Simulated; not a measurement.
# NaF/CaO: short-period superlattices, part 5 of 5

Aim: gap, minibands and decay constants of NaF/CaO superlattices of several periods. The crystals are NaF rock salt(001) and CaO rock salt(001), on a common net of side 3.323 Å (+0.0 % and -2.7 % against typed lattice constants near PBE's). Layer spacings come from each crystal relaxed along the normal on that net, and the joins take the mean spacing. The stacks are then relaxed. The first steps treat the bulk crystals alone.

PBE DFT, plane waves, PAW files (the session's first sound run).

So far, gap on path (eV): step 3 (band edges, strain -0.0001, crystal NaF rock salt(001)) 6.09; step 5 (band edges, strain -0.027, crystal CaO rock salt(001)) 3.58; step 7 (band edges of the superlattice, atomic layers of each crystal 2×1, k-mesh 8×8×4) 3.24; step 10 (band edges of the superlattice, atomic layers of each crystal 1×3, k-mesh 8×8×4) 3.91; step 13 (band edges of the superlattice, atomic layers of each crystal 1×4, k-mesh 8×8×2) 3.84.

## Step 15: A check of the settings: scf.n_extra_bands = 2

This step: PBE DFT, plane waves, PAW files; complex bands by layer matching along the plane's normal; changed: scf.n_extra_bands = 2.

This run repeats an earlier one, its twin (the minibands run), with one setting changed (scf.n_extra_bands; files written aside). It is meant to test whether the numerical route changes the result or only the time.

Input file input.yaml:

```yaml
crystal:
  lattice:
    - [3.323, 0.0, 0.0]
    - [0.0, 3.323, 0.0]
    - [1.6615, 1.6615, 12.1738053371]
  atoms:
    - { symbol: F, position: [0.0, 0.0, 0.0] }
    - { symbol: Na, position: [0.5, 0.5, 0.0] }
    - { symbol: O, position: [0.3997463679, 0.3997463679, 0.2005074205] }
    - { symbol: Ca, position: [-0.1000674543, -0.1000674543, 0.2001350126] }
    - { symbol: O, position: [-0.1995529388, -0.1995529388, 0.399105603] }
    - { symbol: Ca, position: [0.3003153784, 0.3003153784, 0.3993690259] }
    - { symbol: O, position: [0.1995529388, 0.1995529388, 0.600894397] }
    - { symbol: Ca, position: [-0.3003153784, -0.3003153784, 0.6006309741] }
    - { symbol: O, position: [-0.3997463679, -0.3997463679, 0.7994925795] }
    - { symbol: Ca, position: [0.1000674543, 0.1000674543, 0.7998649874] }
kpoints:
  mp_grid: { grid: [8, 8, 2] }
scf:
  occupations: { method: fixed }
  max_iter: 120
  n_extra_bands: 2
hamiltonian:
  xc: pbe
output:
  eigenvalues: true
  transmission:
    leads: [[0, 0]]
    kpoints: [[0.0, 0.0], [0.5, 0.0]]
    e_range: [-1.5, 5.34]
    de: 0.1
```

Launch:

```console
$ dft run input.yaml --threads 4 --pin off --max-ram 10240MiB --backend cpu --events-out ev --progress --plain --runs-dir out
```

Numbers of over 12 decimals in the logs are rounded to 6 here.

Log:

```text
[...]
Crystal: 10 atoms, lattice volume = 134.427 Å³
Basis set: ecut = 420 eV, 2669 PW (Γ)
Bands: 42, of which v1, the nominal top of the filled ones, is band 40 counted from 1 (39 counted from 0)
Symmetry: 4 space group operations
k-points: 42 of 128
[...]
SCF iter   1: F=—  HF=-11848.025320 eV  |F-HF|=—  |Δ(HF+E_count)|=         —  Δρ=9.69e-4  dr2=7.79e-4  ethr=1.77e-3  ⟨swp⟩=5.0  Hψ=7274  notcnv=0
[...]
SCF iter   7: F=-11848.026061 eV  HF=-11848.026061 eV  |F-HF|=1.06e-8  |Δ(HF+E_count)|=   3.10e-8  Δρ=3.55e-6  dr2=1.76e-8  ethr=1.25e-10  ⟨swp⟩=4.0  Hψ=4628  notcnv=0
SCF 1 converged in 7 iterations: F = -11848.026061 eV  dr2 = 1.76e-8
[...]
transmission: 20 of 40 steps passed
transmission: 40 of 40 steps passed
SCF converged after 7 iterations
Free energy (F): -11848.026061 eV
[...]
Internal energy: -11848.026061 eV  (E = F + TS)
E sigma→0 (E₀):  -11848.026061 eV
Fermi energy:    7.217153 eV
[...]
--- Band table (eV; the first three rows and the last of 42) ---
  k-point 0: bands = [... 36 lower, 7.1389, 7.1389, 7.2171, 7.2172, 11.0699, 11.2931]
  k-point 1: bands = [... 36 lower, 7.1479, 7.1479, 7.2098, 7.2098, 11.0572, 11.5428]
  k-point 2: bands = [... 36 lower, 6.8124, 6.8831, 6.9570, 7.0221, 11.5200, 11.6426]
  k-point 41: bands = [... 36 lower, 6.5958, 6.6802, 6.7248, 6.7514, 11.1710, 11.2569]
--- Transmission ---
  basis      : 97 plane waves across, 20 finite elements along
  points     : 2, as listed
[...]
channels       : 0.000000e0 a spin
[...]
slowest decay  : 0.3173 /Å at (0.0000, 0.0000)
```

Elapsed: 7.1 s, on 4 threads of Arm Neoverse V2, shared host; peak memory 0.53 GiB.

Lower lead, k parallel (0, 0); values up to 1.48 1/Å, a degenerate pair printed once or twice; energies at which all values exceed this have no row. Table of Im kz of the slowest decaying states by energy, zero at the highest filled level on the SCF mesh:

```
energy (eV)  decay 1 (Å⁻¹)  decay 2 (Å⁻¹)  decay 3 (Å⁻¹)  decay 4 (Å⁻¹)
     -1.500         0.0834          0.294          0.989           1.18
     -1.000         0.0358          0.472          0.902           1.08
     -0.500          0.547          0.812          0.812          0.820
      0.000         0.0432         0.0445          0.205          0.594
      0.500          0.274          0.625          0.642          0.642
      1.000          0.306          0.647          0.724          0.724
      1.500          0.318          0.661          0.755          0.992
      2.000          0.316          0.671          0.764          0.904
      2.500          0.300          0.676          0.758          0.801
      3.000          0.269          0.673          0.677          0.743
      3.500          0.214          0.489          0.675          0.719
      4.000         0.0860          0.257          0.669          0.687
      4.500         0.0634          0.224          0.645          0.662
      5.000         0.0782         0.0966          0.591          0.652
```

Lower lead, k parallel (0.5, 0); values up to 1.48 1/Å, a degenerate pair printed once or twice; energies at which all values exceed this have no row. Im kz of the slowest decaying states against energy, zero at the highest filled level on the SCF mesh:

```
energy (eV)  decay 1 (Å⁻¹)  decay 2 (Å⁻¹)  decay 3 (Å⁻¹)  decay 4 (Å⁻¹)
      -1.50          0.534          0.573          0.781              -
      -1.20          0.129          0.523          0.690              -
      -1.00          0.189          0.710          0.740              -
      -0.70          0.407          0.784          0.853              -
      -0.40          0.475          0.809          0.920              -
      -0.10          0.517          0.824          0.961              -
       0.00          0.528          0.827          0.972              -
       0.10          0.538          0.830          0.981              -
       0.40          0.563          0.834           1.00              -
       0.70          0.582          0.833           1.02              -
       0.90          0.592          0.832           1.03              -
       1.20          0.604          0.826           1.04              -
       1.50          0.613          0.819           1.04              -
       1.80          0.620          0.809           1.05              -
       2.00          0.623          0.802           1.05              -
       2.30          0.625          0.789           1.05              -
       2.60          0.625          0.775           1.05              -
       2.90          0.623          0.760           1.05              -
       3.10          0.620          0.749           1.05              -
       3.40          0.614          0.732           1.04              -
       3.70          0.605          0.713           1.04              -
       3.90          0.597          0.700           1.04              -
       4.20          0.583          0.583          0.679           1.03
       4.50          0.565          0.657           1.03              -
       4.80          0.543          0.634           1.04              -
       5.00          0.525          0.617           1.06              -
       5.30          0.494          0.590           1.05              -
```

The energy agrees with the twin's within 2e-6 eV and the result to the printed digits, after as many cycles: the change makes no difference here.

## Step 16: Outcome

| Quantity | Value |
| --- | --- |
| gap, 2+1 layers | 3.24 eV |
| gap, 1+3 layers | 3.91 eV |
| gap, 1+4 layers | 3.84 eV |
| least decay at +1.65 eV, listed points, 2+1 layers | 0.364 Å⁻¹ |
| least decay at +2.00 eV, listed points, 1+3 layers | 0.320 Å⁻¹ |
| least decay at +1.90 eV, listed points, 1+4 layers | 0.317 Å⁻¹ |

In words: The gap is smallest for 2+1 layers and largest for 1+3, a spread of 0.67 eV (3.24 to 3.91 eV). Both layers differ between these two. Thickening the second crystal alone, from 3 to 4 planes, takes the gap from 3.91 to 3.84 eV. A semilocal functional narrows gaps.

[Logs are printed without paths, hosts, clocks, repeated set-up lines and the standing remarks that a program may print on its own settings, such as how far it seeks lower states.]

[Hosts, paths, dates, database ids (printed as entryN), source tags and the programs' standing remarks are cut or masked in the printed files.]
